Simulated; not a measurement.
**RuIBr (1T monolayer (Janus)): band edges against the vacuum level**

How far do hybrids and GW move each band edge of RuIBr (1T monolayer (Janus)) on an absolute scale?

Calculated with an electronic-structure code; density functionals and G0W0, plane waves, PAW, Coulomb interaction cut off across the vacuum.

Most raw output is cut from this account.

## (1) The starting structure

The cell holds 3 atoms: 1 Ru, 1 Br and 1 I. Cell: a = 3.905 Å, b = 3.905 Å, c = 28.700 Å, α = 90.0°, β = 90.0°, γ = 120.0°. Vacuum lies along c.

Structure file:

```cif
data_structure
_symmetry_space_group_name_H-M 'P 1'
_symmetry_Int_Tables_number 1
_cell_length_a 3.9048
_cell_length_b 3.9048
_cell_length_c 28.7000
_cell_angle_alpha 90.000
_cell_angle_beta 90.000
_cell_angle_gamma 120.000
_cell_volume 378.98
loop_
_atom_site_label
_atom_site_type_symbol
_atom_site_fract_x
_atom_site_fract_y
_atom_site_fract_z
_atom_site_occupancy
Ru1 Ru 0.00000 0.00000 0.49917 1
Br2 Br 0.33333 0.66667 0.54748 1
I3 I 0.66667 0.33333 0.45252 1
```

The structure was relaxed with PBE. The runs that relaxed it are not among those shown. Spin-orbit coupling is left out unless a step names it. The default PAW set here is soft_2. Its files were made with PBE. The Coulomb interaction is cut off across the vacuum.

## (2) PBE, 6×6×1 mesh

The cheap functional maps the bands first; the places of the edges decide which points the dearer methods must see.

This step: DFT, PBE, plane waves, PAW.

Input file input.yaml:

```yaml
crystal:
  lattice:
    - [3.9048318682, 0.0, 0.0]
    - [-1.9524159341, 3.3816835953, 0.0]
    - [0.0, 0.0, 28.7]
  atoms:
    - { symbol: Ru, position: [0.0, 0.0, 0.4991747344] }
    - { symbol: Br, position: [0.3333333333, 0.6666666667, 0.547480583] }
    - { symbol: I, position: [0.6666666667, 0.3333333333, 0.452519417] }
  periodic: [true, true, false]
kpoints:
  mp_grid: { grid: [6, 6, 1] }
  band_path:
    path:
      - [0, 0, 0]
      - [0.5, 0, 0]
      - [0.3333333333333, 0.3333333333333, 0]
      - [0, 0, 0]
    npoints: 10
hamiltonian:
  xc: pbe
scf:
  occupations: { method: fermi_dirac, width: 0.02 }
  n_extra_bands: 5
output:
  eigenvalues: true
  write_density: true
  write_potential: true
  elf: true
  volumetric_format: npy
```

Command:

```console
> dft run input.yaml --threads 8 --pin off --max-ram 13824MiB --backend cpu --events-out ev --progress --plain --runs-dir out
```

Run time: 3.8 s. Hardware: 8 threads of Arm Neoverse V1, shared host; peak memory 0.81 GiB; 24 s of CPU time.

Numbers from this step:

| Property | Result |
| --- | --- |
| filled bands | 20 |
| gap | 1.147 eV |
| valence top at | k = (0.200, 0.000, 0.000) |
| conduction bottom at | k = (0.250, 0.000, 0.000) |
| least direct gap | 1.165 eV |
| cell height | 28.70 Å |
| thickness between outer atoms | 2.725 Å |
| ionisation potential (top face) | 5.182 eV |
| electron affinity (top face) | 4.034 eV |

The gap is indirect, with the least direct gap 0.018 eV higher.

The planar mean of the electrostatic potential energy by height above the sheet's middle:

```csv
height above the sheet's middle (Å),planar mean of the electrostatic potential energy (eV)
-8.22,-0.415
-7.77,-0.415
-7.32,-0.415
-6.88,-0.415
-6.43,-0.415
-5.98,-0.415
-5.53,-0.415
-5.08,-0.417
-4.63,-0.421
-4.19,-0.434
-3.74,-0.480
-3.29,-0.644
-2.84,-1.23
-2.39,-3.47
-1.94,-7.49
-1.49,-7.66
-1.05,-9.14
-0.60,-13.5
-0.15,-17.0
0.15,-16.2
0.60,-11.0
1.05,-12.7
1.49,-13.0
1.94,-6.68
2.39,-1.20
2.84,0.00904
3.29,0.314
3.74,0.389
4.19,0.408
4.63,0.413
5.08,0.415
5.53,0.415
5.98,0.415
6.43,0.415
6.88,0.415
7.32,0.415
7.77,0.415
8.22,0.415
```

## (3) r2SCAN, 6×6×1 mesh

The meta-GGA depends on the orbitals through the kinetic-energy density, which usually opens the gap somewhat.

This step: DFT, r2SCAN, plane waves, PAW.

input.yaml, the sections that differ from step 2:

```yaml
kpoints:
  mp_grid: { grid: [6, 6, 1] }
  band_path:
    path:
      - [0.0, 0.0, 0.0]
      - [0.5, 0.0, 0.0]
      - [0.3333333333, 0.3333333333, 0.0]
      - [0.2, 0.0, 0.0]
      - [0.25, 0.0, 0.0]
    npoints: 1
hamiltonian:
  xc: r2scan
scf:
  occupations: { method: fixed }
  n_extra_bands: 5
# crystal, output: as in step 2
```

It took 4.8 s on 8 threads; peak memory 1.4 GiB; 35 s of CPU time.

Numbers from this step:

```yaml
gap: 1.548 eV
valence_top_at: k = (0.200, 0.000, 0.000)
conduction_bottom_at: k = (0.250, 0.000, 0.000)
least_direct_gap: 1.573 eV
cell_height: 28.70 Å
thickness_between_outer_atoms: 2.725 Å
ionisation_potential_top_face: 5.555 eV
electron_affinity_top_face: 4.008 eV
```

The gap stands +0.40 eV against PBE.

## (4) HSE06, 3×3×1 mesh

The screened hybrid is the usual rung above semilocal functionals: a quarter of exact exchange, cut off beyond a few ångström.

This step: DFT, HSE06, plane waves, PAW.

Changes to input.yaml since step 3:

```diff
@@ -11,3 +11,3 @@
 kpoints:
-  mp_grid: { grid: [6, 6, 1] }
+  mp_grid: { grid: [3, 3, 1] }
   band_path:
@@ -21,3 +21,3 @@
 hamiltonian:
-  xc: r2scan
+  xc: hse06
 scf:
@@ -25,2 +25,3 @@
   n_extra_bands: 5
+  convergence: { dr2_threshold: 1.0e-10 }
 output:
```

The job ended after 33 s (8 threads; peak memory 1.2 GiB; 3.6 min of CPU time).

Numbers from this step:

* gap: 2.677 eV
* valence top at: k = (0.200, 0.000, 0.000)
* conduction bottom at: k = (0.250, 0.000, 0.000)
* least direct gap: 2.687 eV
* ionisation potential (top face): 6.243 eV
* electron affinity (top face): 3.567 eV

The gap stands +1.53 eV against PBE.

## (5) PBE0, 3×3×1 mesh

PBE0 keeps its quarter of exact exchange at all distances, which suits crystals with ε∞ near 4 best.

This step: DFT, PBE0, plane waves, PAW.

Changes to input.yaml since step 4:

```diff
@@ -21,3 +21,3 @@
 hamiltonian:
-  xc: hse06
+  xc: pbe0
 scf:
@@ -25,3 +25,2 @@
   n_extra_bands: 5
-  convergence: { dr2_threshold: 1.0e-10 }
 output:
```

Elapsed: 34 s, on 8 threads; peak memory 1.2 GiB.

This step gave:

```yaml
gap: 3.388 eV
valence_top_at: k = (0.200, 0.000, 0.000)
conduction_bottom_at: k = (0.200, 0.000, 0.000)
least_direct_gap: 3.388 eV
ionisation_potential_top_face: 6.627 eV
electron_affinity_top_face: 3.239 eV
```

The gap stands +2.24 eV against PBE.

## (6) G0W0@PBE, 102 bands, 6×6×1 mesh

G0W0 replaces the xc potential by the self-energy, built once from these orbitals. Only a window of levels is corrected, while the sums run over the empty bands that the input names.

This step: G0W0 on PBE, plane waves, PAW.

Input file input.yaml:

```yaml
crystal:
  lattice:
    - [3.9048318682, 0.0, 0.0]
    - [-1.9524159341, 3.3816835953, 0.0]
    - [0.0, 0.0, 28.7]
  atoms:
    - { symbol: Ru, position: [0.0, 0.0, 0.4991747344] }
    - { symbol: Br, position: [0.3333333333, 0.6666666667, 0.547480583] }
    - { symbol: I, position: [0.6666666667, 0.3333333333, 0.452519417] }
  periodic: [true, true, false]
kpoints:
  mp_grid: { grid: [6, 6, 1] }
hamiltonian:
  xc: pbe
scf:
  occupations: { method: fixed }
gw:
  n_empty_bands: 82
  ecut_chi: 21.0
  qp_bands: [v2, c2]
  qp_kpoints: band_edges
  screening: { model: contour_deformation }
```

Run time: 14 s. Hardware: 8 threads; peak memory 1.5 GiB.

Numbers from this step:

```yaml
bands_summed: 102
plane_waves_in_the_screening_matrix: 99
g0w0_gap_on_the_mesh: 2.265 eV
k_of_the_valence_top: 0, 0.1667, 0
k_of_the_conduction_bottom: 0, 0.1667, 0
starting_gap_on_the_mesh: 1.255 eV
least_direct_g0w0_gap_on_the_computed_points: 2.265 eV
```

The gap on the mesh goes from 1.25 eV to 2.26 eV, a correction of +1.01 eV, though a band edge has moved to another state. The program marks an edge row as in doubt. The start differs from the 1.15 eV found before because this mesh misses an edge.

## (7) G0W0@PBE, 254 bands, 6×6×1 mesh

Another rung: the empty bands reach about as high as the screening cutoff, so the two stay in balance.

Changes to input.yaml since step 6:

```diff
@@ -17,4 +17,4 @@
 gw:
-  n_empty_bands: 82
-  ecut_chi: 21.0
+  n_empty_bands: 234
+  ecut_chi: 42.0
   qp_bands: [v2, c2]
```

Run time: 48 s. Hardware: 8 threads; peak memory 3.8 GiB.

Numbers from this step:

```yaml
bands_summed: 254
plane_waves_in_the_screening_matrix: 223
g0w0_gap_on_the_mesh: 2.177 eV
k_of_the_valence_top: 0, 0.1667, 0
k_of_the_conduction_bottom: 0.3333, 0.3333, 0
starting_gap_on_the_mesh: 1.255 eV
least_direct_g0w0_gap_on_the_computed_points: 2.191 eV
```

Against the run with 6×6×1 mesh, 82 empty bands, screening to 21 eV, the gap moves by −0.09 eV.

## (8) G0W0@PBE, 523 bands, 6×6×1 mesh

Changes to input.yaml since step 7:

```diff
@@ -16,5 +16,6 @@
   occupations: { method: fixed }
+  convergence: { dr2_threshold: 1.0e-10 }
 gw:
-  n_empty_bands: 234
-  ecut_chi: 42.0
+  n_empty_bands: 503
+  ecut_chi: 70.0
   qp_bands: [v2, c2]
```

Wall time 3.6 min (8 threads); peak memory 9.1 GiB.

Numbers from this step:

* bands summed: 523
* plane waves in the screening matrix: 513
* G0W0 gap on the mesh: 2.174 eV
* k of the valence top: 0, 0.1667, 0
* k of the conduction bottom: 0.3333, 0.3333, 0
* starting gap on the mesh: 1.255 eV
* least direct G0W0 gap on the computed points: 2.188 eV

Against the run with 6×6×1 mesh, 234 empty bands, screening to 42 eV, the gap moves by −0.003 eV.

## (9) G0W0@PBE, 945 bands, 6×6×1 mesh

Changes to input.yaml since step 8:

```diff
@@ -16,6 +16,5 @@
   occupations: { method: fixed }
-  convergence: { dr2_threshold: 1.0e-10 }
 gw:
-  n_empty_bands: 503
-  ecut_chi: 70.0
+  n_empty_bands: 925
+  ecut_chi: 105.0
   qp_bands: [v2, c2]
```

The job ended after 15 min (8 threads; peak memory 9.4 GiB; 1.9 h of CPU time).

Numbers from this step:

```
bands summed                                 : 945
plane waves in the screening matrix          : 941
G0W0 gap on the mesh                         : 2.190 eV
k of the valence top                         : 0, 0.1667, 0
k of the conduction bottom                   : 0.3333, 0.3333, 0
starting gap on the mesh                     : 1.255 eV
least direct G0W0 gap on the computed points : 2.200 eV
```

Against the run with 6×6×1 mesh, 503 empty bands, screening to 70 eV, the gap moves by +0.016 eV.

## (10) Edges on one scale

Energies in eV below the vacuum level of the top face. Times are wall times on 8 threads of Arm Neoverse V1, shared host, good to a factor of about two.

```csv
level,mesh,ionisation potential,electron affinity,difference,time
PBE,6×6×1,5.18,4.03,1.15,3.8 s
r2SCAN,6×6×1,5.56,4.01,1.55,4.8 s
HSE06,3×3×1,6.24,3.57,2.68,33 s
PBE0,3×3×1,6.63,3.24,3.39,34 s
"G0W0@PBE, 102 bands",6×6×1,4.97,2.70,2.26,14 s
"G0W0@PBE, 254 bands",6×6×1,5.07,2.90,2.18,48 s
"G0W0@PBE, 523 bands",6×6×1,5.28,3.11,2.17,3.6 min
"G0W0@PBE, 945 bands",6×6×1,5.43,3.24,2.19,15 min
```

## (11) Outcome

```
PBE                                           : IP 5.18 eV, EA 4.03 eV
r2SCAN                                        : IP 5.56 eV, EA 4.01 eV
HSE06                                         : IP 6.24 eV, EA 3.57 eV
PBE0                                          : IP 6.63 eV, EA 3.24 eV
G0W0@PBE, 945 bands (short of the band limit) : IP 5.43 eV, EA 3.24 eV
estimated G0W0 limit                          : IP 5.62 eV, EA 3.41 eV
known limits                                  : not at the basis limit; coarse mesh for a sheet; no spin polarisation; d states lean on the start; no spin-orbit coupling
```

**Reading.** From 102 to 945 bands the ionisation potential grows by +0.47 eV while the gap changes by −0.07 eV. A line in one over the bands estimates limits of 5.62 eV and 3.41 eV; the pair below gives 5.48 eV for the first, so the estimate is still climbing and is likely low. The sheet has a dipole: the vacuum levels of its two faces differ (by 0.83 eV in one of the runs), so the bottom face's values shift. The 6×6×1 mesh misses a band edge: over a band path and the mesh of a run apart the PBE gap is 1.15 eV, so the G0W0 gap over the zone may lie about 0.11 eV below its value on the mesh. Absolute G0W0 levels, the valence edge above all, usually converge more slowly with bands than the gap, and all values hold for this one mesh. The mesh in the plane is coarse for a sheet; gap and any exciton binding can still move on denser ones. The runs have no spin polarisation. For a closed low-spin shell that is the natural state; where a d or f shell is open it is a constraint, and the gap is then not the crystal's own. With d states at the gap, one-shot GW leans hard on its start. The many-body steps are scalar-relativistic: spin-orbit coupling is not in them. The program marks a band-edge row as in doubt, so the gap is less sure than its digits.

[Paths, hosts, dates, memory and timing lines, banners, echoed tables and standing remarks are left out of the program output.]

[Logs are printed without paths, hosts, clocks, repeated set-up lines and the standing remarks that a program may print on its own settings, such as how far it seeks lower states.]

[Runs of the session that timed out or met a known fault of the program may be left out.]

[Cells called generated may have been cut or substituted from an entry of the Crystallography Open Database or the Materials Project.]

[Hosts, paths, dates, database ids (printed as entryN), source tags and the programs' standing remarks are cut or masked in the printed files.]
